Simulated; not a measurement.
# Ni wire along [111], 7 atoms a period: bands by functional and under strain, part 3 of 4

What gap, if any, does the Ni wire along [111], 7 atoms a period have, and how does it change with the functional and under strain?

DFT PBE, plane waves, PAW; relaxation of a wire's period (the session's first sound run).

So far, absolute moment (μB): step 2 (the relaxed wire, PBE) 7.24; step 3 (the wire at its relaxed period, PBE) 7.28; step 4 (another level of theory, level LDA, cutoff 420 eV, LDA PBE) 6.74.

### 5. Levels at the same atoms, level PBEsol, cutoff 420 eV

This step: DFT PBEsol, plane waves, PAW; bands of a perfect wire at the PBE geometry.

The atoms stay at the PBE geometry and the functional changes. At fixed atoms LDA and the gradient-corrected functionals usually give like bands; this run checks that. Against the first PBE run of this kind, the mesh along the wire has 11 points against 15.

File input.yaml:

```yaml
crystal:
  lattice:
    - [9.289, 0.0, 0.0]
    - [0.0, 9.674, 0.0]
    - [0.0, 0.0, 5.6855161103]
  atoms:
    - { symbol: Ni, position: [0.5, 0.5, 0.0], spin: 0.67 }
    - { symbol: Ni, position: [0.374138341, 0.429980032, 0.330507031], spin: 0.92 }
    - { symbol: Ni, position: [0.5, 0.639688372, 0.330104818], spin: 0.92 }
    - { symbol: Ni, position: [0.625861659, 0.429980032, 0.330507031], spin: 0.92 }
    - { symbol: Ni, position: [0.374138341, 0.570019968, 0.669492969], spin: 0.92 }
    - { symbol: Ni, position: [0.5, 0.360311628, 0.669895182], spin: 0.92 }
    - { symbol: Ni, position: [0.625861659, 0.570019968, 0.669492969], spin: 0.92 }
magnetization:
  spin_polarized: true
kpoints:
  mp_grid: { grid: [1, 1, 11] }
  band_path: { path: ["Γ", Z], npoints: 50 }
scf:
  occupations: { method: fermi_dirac, width: 0.05 }
hamiltonian:
  xc: pbesol
```

Launch:

```sh
> dft run input.yaml --threads 8 --pin off --max-ram 16384MiB --backend cpu --events-out ev --progress --plain --runs-dir out
```

Numbers of over 12 decimals in the logs are rounded to 6 here.

Output:

```text
[...]
Crystal: 7 atoms, lattice volume = 510.911 Å³
Basis set: ecut = 420 eV, 10029 PW (Γ)
Bands: 80, of which v1, the nominal top of the filled ones, is band 63 counted from 1 (62 counted from 0)
Symmetry: 4 space group operations
[...]
k-points: 6 of 11
[...]
Starting moments: Σ|m| = 6.19 μB on 7 of 7 sites
[...]
k-point 0 ↑: bands = [... 59 lower, -1.8430, -1.8410, -1.7321, -1.6736, -1.6726, -1.5007, -1.4913, -0.3932, ... 13 higher]
  k-point 1 ↑: bands = [... 59 lower, -1.8328, -1.8309, -1.7339, -1.6756, -1.6746, -1.4780, -1.4684, -0.8425, ... 13 higher]
  k-point 2 ↑: bands = [... 59 lower, -1.8067, -1.8057, -1.7385, -1.6715, -1.6703, -1.4038, -1.3937, -1.2620, ... 13 higher]
  k-point 5 ↓: bands = [... 59 lower, -0.9361, -0.7992, -0.7919, -0.6464, -0.5458, -0.5411, -0.0848, -0.0710, ... 13 higher]
[key lines of the parts left out:]
SCF converged after 13 iterations
Magnetization: 6.7786 μB (66.3893 up, 59.6107 down)
Free energy (F): -40621.165413 eV
Fermi energy:    -0.899388 eV
```

Wall time 24 s (8 threads of Arm Neoverse V1, shared host); peak memory 2.8 GiB.

Bands cross the Fermi level, as under PBE at the relaxed period, with an absolute moment of 7.16 μB a cell.

For the absolute moment, step 4 gave 6.74 μB; this run, with PBEsol PBE, gives 7.16 μB (+6 %).

### 6. Levels at the same atoms, level r2SCAN, cutoff 500 eV

This step: DFT r2SCAN, plane waves, PAW; bands of a perfect wire at the PBE geometry.

The atoms stay at the PBE geometry and the functional changes. r2SCAN also reads the kinetic-energy density; it often gives larger moments and wider gaps than PBE, at a higher cost. Against the first PBE run of this kind, the cutoff is 500 eV against 420 and the mesh along the wire has 11 points against 15.

input.yaml: that of step 5 with these lines changed.

```diff
@@ -21,2 +21,2 @@
 hamiltonian:
-  xc: pbesol
+  xc: r2scan
```

Output:

```text
[...]
Crystal: 7 atoms, lattice volume = 510.911 Å³
Basis set: ecut = 500 eV, 13015 PW (Γ), exchange–correlation on 288×288×180 points (64 copies of the dense FFT grid, shifted against one another)
Bands: 80, of which v1, the nominal top of the filled ones, is band 63 counted from 1 (62 counted from 0)
Symmetry: 4 space group operations
[...]
k-points: 6 of 11
[...]
k-point 0 ↑: bands = [... 59 lower, -2.1800, -2.1223, -2.0632, -2.0063, -1.8345, -1.7746, -1.7251, -0.4756, ... 13 higher]
  k-point 1 ↑: bands = [... 59 lower, -2.1655, -2.1116, -2.0639, -2.0060, -1.8404, -1.7438, -1.6988, -0.9839, ... 13 higher]
  k-point 2 ↑: bands = [... 59 lower, -2.1106, -2.0989, -2.0601, -1.9883, -1.8566, -1.6480, -1.6099, -1.4700, ... 13 higher]
  k-point 5 ↓: bands = [... 59 lower, -0.4240, -0.3631, -0.2126, -0.0728, -0.0538, 0.0537, 0.1903, 0.2647, ... 13 higher]
[key lines of the parts left out:]
SCF converged after 2 iterations
Magnetization: 7.8155 μB (66.9078 up, 59.0922 down)
Free energy (F): -40904.554096 eV
Fermi energy:    -0.674406 eV
```

It took 4.9 min on 8 threads; peak memory 4.2 GiB.

Bands cross the Fermi level, as under PBE at the relaxed period, with an absolute moment of 8.62 μB a cell.

For the absolute moment, step 4 gave 6.74 μB; this run, with r2SCAN PBE and cutoff 500 eV, gives 8.62 μB (+28 %).

### 7. Another level of theory, level PBE, no spin, cutoff 420 eV

This step: DFT PBE, plane waves, PAW; bands of a perfect wire at the PBE geometry.

The same atoms without spin show what the magnetic order does to the bands. Against the first PBE run of this kind, the mesh along the wire has 11 points against 15.

File input.yaml:

```yaml
crystal:
  lattice:
    - [9.289, 0.0, 0.0]
    - [0.0, 9.674, 0.0]
    - [0.0, 0.0, 5.6855161103]
  atoms:
    - { symbol: Ni, position: [0.5, 0.5, 0.0] }
    - { symbol: Ni, position: [0.374138341, 0.429980032, 0.330507031] }
    - { symbol: Ni, position: [0.5, 0.639688372, 0.330104818] }
    - { symbol: Ni, position: [0.625861659, 0.429980032, 0.330507031] }
    - { symbol: Ni, position: [0.374138341, 0.570019968, 0.669492969] }
    - { symbol: Ni, position: [0.5, 0.360311628, 0.669895182] }
    - { symbol: Ni, position: [0.625861659, 0.570019968, 0.669492969] }
kpoints:
  mp_grid: { grid: [1, 1, 11] }
  band_path: { path: ["Γ", Z], npoints: 50 }
scf:
  occupations: { method: fermi_dirac, width: 0.05 }
hamiltonian:
  xc: pbe
```

Output:

```text
[...]
Crystal: 7 atoms, lattice volume = 510.911 Å³
Basis set: ecut = 420 eV, 10029 PW (Γ)
Bands: 76, of which v1, the nominal top of the filled ones, is band 63 counted from 1 (62 counted from 0)
Symmetry: 4 space group operations
[...]
k-points: 6 of 11
[...]
--- Band table (eV; the first three rows and the last of 6) ---
  k-point 0: bands = [... 59 lower, -1.1004, -0.8471, -0.8198, -0.8095, -0.8017, -0.7716, -0.7716, 0.1825, ... 9 higher]
  k-point 1: bands = [... 59 lower, -1.1029, -0.8508, -0.8025, -0.8014, -0.7915, -0.7743, -0.7741, -0.2400, ... 9 higher]
  k-point 2: bands = [... 59 lower, -1.1049, -0.8615, -0.8043, -0.7801, -0.7800, -0.7446, -0.7344, -0.5965, ... 9 higher]
  k-point 5: bands = [... 59 lower, -1.0603, -0.9007, -0.8906, -0.8085, -0.7432, -0.7423, -0.1550, -0.1442, ... 9 higher]
[key lines of the parts left out:]
SCF converged after 14 iterations
Free energy (F): -40865.395338 eV
Fermi energy:    -0.789817 eV
```

Wall time 10 s (8 threads); peak memory 2 GiB; 79 s of CPU time.

Electronic bands along the path, in eV, zero at the Fermi level:

| point | band 60 | band 61 | band 62 | band 63 | band 64 | band 65 | band 66 | band 67 |
| --- | --- | --- | --- | --- | --- | --- | --- | --- |
| Γ | -0.31 | -0.06 | -0.03 | -0.02 | -0.01 | 0.02 | 0.02 | 0.97 |
| halfway | -0.30 | -0.08 | -0.02 | 0.01 | 0.01 | 0.04 | 0.12 | 0.13 |
| Z | -0.28 | -0.11 | -0.10 | -0.02 | 0.05 | 0.05 | 0.71 | 0.72 |

Bands cross the Fermi level, as under PBE at the relaxed period.

### 8. Strain along the wire, period over the relaxed period 1.06, k-mesh 1×1×10

This step: DFT PBE, plane waves, PAW; relaxation at a fixed period.

The period is set to 1.06 times the relaxed one and the atoms relax within it: strain changes bond lengths and angles, which shifts the bands against each other. Against the first PBE run of this kind, the mesh along the wire has 10 points against 15.

The cell differs from the one that the last finished run ended in (c 5.686 → 6.027 Å).

File input.yaml:

```yaml
crystal:
  lattice:
    - [9.289, 0.0, 0.0]
    - [0.0, 9.674, 0.0]
    - [0.0, 0.0, 6.0266470769]
  atoms:
    - { symbol: Ni, position: [0.5, 0.5, 0.0], spin: 0.67 }
    - { symbol: Ni, position: [0.374138341, 0.429980032, 0.330507031], spin: 0.92 }
    - { symbol: Ni, position: [0.5, 0.639688372, 0.330104818], spin: 0.92 }
    - { symbol: Ni, position: [0.625861659, 0.429980032, 0.330507031], spin: 0.92 }
    - { symbol: Ni, position: [0.374138341, 0.570019968, 0.669492969], spin: 0.92 }
    - { symbol: Ni, position: [0.5, 0.360311628, 0.669895182], spin: 0.92 }
    - { symbol: Ni, position: [0.625861659, 0.570019968, 0.669492969], spin: 0.92 }
magnetization:
  spin_polarized: true
kpoints:
  mp_grid: { grid: [1, 1, 10] }
  band_path: { path: ["Γ", Z], npoints: 50 }
scf:
  occupations: { method: fermi_dirac, width: 0.05 }
hamiltonian:
  xc: pbe
relax:
  max_steps: 40
  f_tol: 0.02
output:
  stress: true
```

Output:

```text
Warning: output.stress: scf.convergence.dr2_threshold = 1e-7 eV (the SCF's general default) is looser than the 7e-10 eV advised for a printed stress (1e-10 eV for each atom of the cell: 7). What an SCF threshold leaves in a stress goes as its square root, and in the free energy as the threshold itself, and one threshold admits the most on a small cell: [figures from the program's tests cut] Every solve of this run an [...]
[...]
Crystal: 7 atoms, lattice volume = 541.565 Å³
Basis set: ecut = 420 eV, 10547 PW (Γ), exchange–correlation on 128×144×90 points (8 copies of the dense FFT grid, shifted against one another)
Bands: 80, of which v1, the nominal top of the filled ones, is band 63 counted from 1 (62 counted from 0)
Symmetry: 4 space group operations
[...]
k-points: 6 of 10
[...]
Starting moments: Σ|m| = 6.19 μB on 7 of 7 sites
[...]
SCF iter   1: F=—  HF=-40857.899621 eV  |F-HF|=—  |Δ(HF+E_count)|=         —  Δρ=2.64e-2 (↑2.64e-2 ↓2.04e-2)  dr2=1.72e1  dr2_m=6.20e-1  M=6.820 μB ∫|m|=6.995 μB  β_m=0.30  ethr=3.10e-3  ⟨swp⟩=8.2  Hψ=4577  notcnv=0  defer=12
[...]
SCF iter  12: F=-40866.123750 eV  HF=-40866.123751 eV  |F-HF|=9.02e-7  |Δ(HF+E_count)|=   9.85e-8  Δρ=8.99e-6 (↑6.23e-6 ↓8.99e-6)  dr2=1.02e-6  dr2_m=1.14e-7  M=7.301 μB ∫|m|=7.711 μB  ethr=1.19e-9  ⟨swp⟩=2.0  Hψ=2717  notcnv=0
SCF 1 converged in 12 iterations: F = -40866.123750 eV  dr2 = 1.02e-6
[...]
relax step   1: F+E_penalty+E_count = -40866.12375015 eV  Δ(F+E_penalty+E_count) = +0.000e0 eV  max|allowed force component| = 5.228e-1 eV/Å  Δτ_max = 0.0000 Å  (12 SCF iters, dr2 threshold 1.00e-5 eV, accepted)
[...]
SCF iter   8: F=-40866.159678 eV  HF=-40866.159684 eV  |F-HF|=5.63e-6  |Δ(HF+E_count)|=   8.07e-7  Δρ=3.15e-5 (↑4.72e-6 ↓3.15e-5)  dr2=6.08e-6  dr2_m=1.30e-6  M=7.296 μB ∫|m|=7.699 μB  ethr=3.59e-9  ⟨swp⟩=2.0  Hψ=2746  notcnv=0
SCF 2 converged in 8 iterations: F = -40866.159678 eV  dr2 = 6.08e-6
[...]
relax step   2: F+E_penalty+E_count = -40866.15967803 eV  Δ(F+E_penalty+E_count) = -3.593e-2 eV  max|allowed force component| = 3.034e-1 eV/Å  Δτ_max = 0.0140 Å  (8 SCF iters, dr2 threshold 1.71e-5 eV, accepted)
SCF iter   1: F=—  HF=-40866.175956 eV  |F-HF|=—  |Δ(HF+E_count)|=         —  Δρ=2.44e-3 (↑1.13e-3 ↓2.44e-3)  dr2=2.84e-2  dr2_m=7.38e-3  M=7.372 μB ∫|m|=7.764 μB  β_m=0.65  ethr=2.23e-4  ⟨swp⟩=4.3  Hψ=2146  notcnv=0  defer=67
[...]
SCF iter   9: F=-40866.176618 eV  HF=-40866.176620 eV  |F-HF|=2.24e-6  |Δ(HF+E_count)|=   8.68e-8  Δρ=1.66e-5 (↑5.42e-6 ↓1.66e-5)  dr2=2.32e-6  dr2_m=1.73e-7  M=7.293 μB ∫|m|=7.684 μB  ethr=9.90e-10  ⟨swp⟩=2.0  Hψ=2672  notcnv=0
SCF 3 converged in 9 iterations: F = -40866.176618 eV  dr2 = 2.32e-6
relax step   3: F+E_penalty+E_count = -40866.17661800 eV  Δ(F+E_penalty+E_count) = -1.694e-2 eV  max|allowed force component| = 2.657e-2 eV/Å  Δτ_max = 0.0192 Å  (9 SCF iters, dr2 threshold 5.75e-6 eV, accepted)
SCF iter   1: F=—  HF=-40866.176605 eV  |F-HF|=—  |Δ(HF+E_count)|=         —  Δρ=2.27e-4 (↑1.13e-4 ↓2.27e-4)  dr2=2.67e-4  dr2_m=6.24e-5  M=7.288 μB ∫|m|=7.680 μB  β_m=0.65  ethr=2.00e-6  ⟨swp⟩=2.0  Hψ=1756  notcnv=0  defer=68
[...]
SCF iter   8: F=-40866.176719 eV  HF=-40866.176719 eV  |F-HF|=7.33e-8  |Δ(HF+E_count)|=   7.26e-9  Δρ=3.29e-6 (↑8.37e-7 ↓3.29e-6)  dr2=7.49e-8  dr2_m=7.99e-9  M=7.295 μB ∫|m|=7.687 μB  ethr=2.55e-11  ⟨swp⟩=2.0  Hψ=2773  notcnv=0
SCF 4 converged in 8 iterations: F = -40866.176719 eV  dr2 = 7.49e-8
relax step   4: F+E_penalty+E_count = -40866.17671906 eV  Δ(F+E_penalty+E_count) = -1.011e-4 eV  max|allowed force component| = 8.188e-3 eV/Å  Δτ_max = 0.0019 Å  (8 SCF iters, accepted)
[...]
the band table was solved once a step of the walk had ended and its energy, with any forces and stress, was formed, with the checks that follow a solve (5127 applications of the Hamiltonian). They found nothing against the state; the energy, forces and stress were not computed again (output.eigenvalues in the input reference)
[...]
SCF converged after 8 iterations
Magnetization: 7.2953 μB (66.6476 up, 59.3524 down)
Absolute magnetization: 7.6891 μB (∫|ρ↑−ρ↓|, with the PAW one-centre terms)
[...]
Per-site moments (μB) at R_I (Å): [(0.706045, 0.990787), (0.966843, 0.945727), (0.964443, 0.946235), (0.966843, 0.945727), (0.966843, 0.945727), (0.964442889192, 0.946235), (0.966843, 0.945727)]
Free energy (F): -40866.176719 eV
[...]
Internal energy: -40866.055901 eV  (E = F + TS)
E sigma→0 (E₀):  -40866.116310 eV
Entropy (-TS):   -0.120818 eV (-17.260 meV/atom)
Fermi energy:    -0.997747 eV
[...]
--- Forces (eV/Å), atoms counted from 1 ---
  atom   1  Ni    -0.00000000     0.00000000     0.00000000
  atom   2  Ni     0.00693046     0.00399691     0.00129309
  atom   3  Ni     0.00000000    -0.00818750     0.00142075
  atom   4  Ni    -0.00693046     0.00399691     0.00129309
  atom   5  Ni     0.00693046    -0.00399691    -0.00129309
  atom   6  Ni    -0.00000000     0.00818750    -0.00142075
  atom   7  Ni    -0.00693046    -0.00399691    -0.00129309
  max |Σ_I F_I| component: 8.67e-19 eV/Å
--- Stress (GPa, compression-positive) ---
        0.059096       0.000000      -0.000000
        0.000000       0.032375       0.003328
       -0.000000       0.003328      -1.460419
  P = ⅓ Tr σ = -0.4563 GPa (-4.563 kbar)
--- Band table (eV; the first three rows and the last of 12) ---
  k-point 0 ↑: bands = [... 59 lower, -2.0172, -2.0160, -1.9223, -1.7967, -1.7960, -1.5992, -1.5881, -0.9178, ... 13 higher]
  k-point 1 ↑: bands = [... 59 lower, -1.9946, -1.9936, -1.9235, -1.8056, -1.8049, -1.5713, -1.5601, -1.2932, ... 13 higher]
  k-point 2 ↑: bands = [... 59 lower, -1.9274, -1.9264, -1.9260, -1.8256, -1.8248, -1.6268, -1.4786, -1.4672, ... 13 higher]
  k-point 5 ↓: bands = [... 59 lower, -1.0076, -0.9336, -0.9179, -0.6622, -0.6195, -0.6158, -0.1707, -0.1602, ... 13 higher]
--- Relaxed structure (4 steps of the walk, 4 accepted, 0 SCFs on fresh bases) ---
  F+E_penalty+E_count = -40866.17671906 eV   max|allowed force component| = 8.188e-3 eV/Å
  atoms:
    - { symbol: Ni, position: [0.5, 0.500000, 0] }
    - { symbol: Ni, position: [0.376592, 0.431431, 0.332916] }
    - { symbol: Ni, position: [0.5, 0.636820, 0.332574] }
    - { symbol: Ni, position: [0.623408, 0.431431, 0.332916] }
    - { symbol: Ni, position: [0.376592, 0.568569, 0.667084] }
    - { symbol: Ni, position: [0.5, 0.363180, 0.667426] }
    - { symbol: Ni, position: [0.623408, 0.568569, 0.667084] }
```

Elapsed: 41 s, on 8 threads; peak memory 3 GiB; 5.3 min of CPU time.

Step by step:

| step | energy less that of the first step (eV) | largest force component (eV/Å) |
| --- | --- | --- |
| 1 | 0.0000 | 0.5228 |
| 2 | -0.0359 | 0.3034 |
| 3 | -0.0529 | 0.0266 |
| 4 | -0.0530 | 0.0082 |

The run keeps the 4 symmetry operations that it works with, so distortions that break them were not tested.

The atoms that moved most (Å):

| atom | dx | dy | dz | length |
| --- | --- | --- | --- | --- |
| Ni6 | 0.000 | 0.028 | -0.015 | 0.031 |
| Ni3 | 0.000 | -0.028 | 0.015 | 0.031 |
| Ni2 | 0.023 | 0.014 | 0.015 | 0.030 |
| Ni4 | -0.023 | 0.014 | 0.015 | 0.030 |
| Ni5 | 0.023 | -0.014 | -0.015 | 0.030 |
| Ni7 | -0.023 | -0.014 | -0.015 | 0.030 |

The relaxed structure:

```
Ni
1.0
     9.28900    0.00000    0.00000
     0.00000    9.67400    0.00000
     0.00000    0.00000    6.02665
Ni
7
Direct
  0.50000 0.50000 0.00000
  0.37659 0.43143 0.33292
  0.50000 0.63682 0.33257
  0.62341 0.43143 0.33292
  0.37659 0.56857 0.66708
  0.50000 0.36318 0.66743
  0.62341 0.56857 0.66708
```

Numbers from this step:

| Property | Result |
| --- | --- |
| energy at zero smearing | -40866.1163 eV |
| total moment | 7.295 μB |
| absolute moment | 7.689 μB |

Site moment by atom:

| atom | site moment (μB) |
| --- | --- |
| Ni1 | 0.706 |
| Ni2 | 0.967 |
| Ni3 | 0.964 |
| Ni4 | 0.967 |
| Ni5 | 0.967 |
| Ni6 | 0.964 |
| Ni7 | 0.967 |

Bands cross the Fermi level, as under PBE at the relaxed period, with an absolute moment of 7.69 μB a cell.

### 9. At a strained period, period over the relaxed period 0.94, k-mesh 1×1×12

The period is set to 0.94 times the relaxed one and the atoms relax within it: strain changes bond lengths and angles, which shifts the bands against each other. Against the first PBE run of this kind, the mesh along the wire has 12 points against 15.

The cell differs from the one that the last finished run ended in (c 6.027 → 5.344 Å).

input.yaml: that of step 8 with these lines changed.

```diff
@@ -4,3 +4,3 @@
     - [0.0, 9.674, 0.0]
-    - [0.0, 0.0, 6.0266470769]
+    - [0.0, 0.0, 5.3443851437]
   atoms:
@@ -16,3 +16,3 @@
 kpoints:
-  mp_grid: { grid: [1, 1, 10] }
+  mp_grid: { grid: [1, 1, 12] }
   band_path: { path: ["Γ", Z], npoints: 50 }
```

Output:

```text
[...]
Crystal: 7 atoms, lattice volume = 480.256 Å³
Basis set: ecut = 420 eV, 9351 PW (Γ), exchange–correlation on 128×144×72 points (8 copies of the dense FFT grid, shifted against one another)
Bands: 80, of which v1, the nominal top of the filled ones, is band 63 counted from 1 (62 counted from 0)
[...]
atoms:
    - { symbol: Ni, position: [0.5, 0.5, 0] }
    - { symbol: Ni, position: [0.370581, 0.427642, 0.328042] }
    - { symbol: Ni, position: [0.5, 0.644077, 0.326870] }
    - { symbol: Ni, position: [0.629419, 0.427642, 0.328042] }
    - { symbol: Ni, position: [0.370581, 0.572358, 0.671958] }
    - { symbol: Ni, position: [0.5, 0.355923, 0.673130] }
    - { symbol: Ni, position: [0.629419, 0.572358, 0.671958] }
[key lines of the parts left out:]
SCF converged after 11 iterations
Magnetization: 6.4909 μB (66.2455 up, 59.7545 down)
Free energy (F): -40866.114329 eV
Fermi energy:    -0.590009 eV
P = ⅓ Tr σ = 0.7320 GPa (7.320 kbar)
```

Wall time 46 s (8 threads); peak memory 2.7 GiB; 5.9 min of CPU time.

(Continued in part 4 of 4.)

[Logs are printed without paths, hosts, clocks, repeated set-up lines and the standing remarks that a program may print on its own settings, such as how far it seeks lower states.]

[Hosts, paths, dates, database ids (printed as entryN), source tags and the programs' standing remarks are cut or masked in the printed files.]
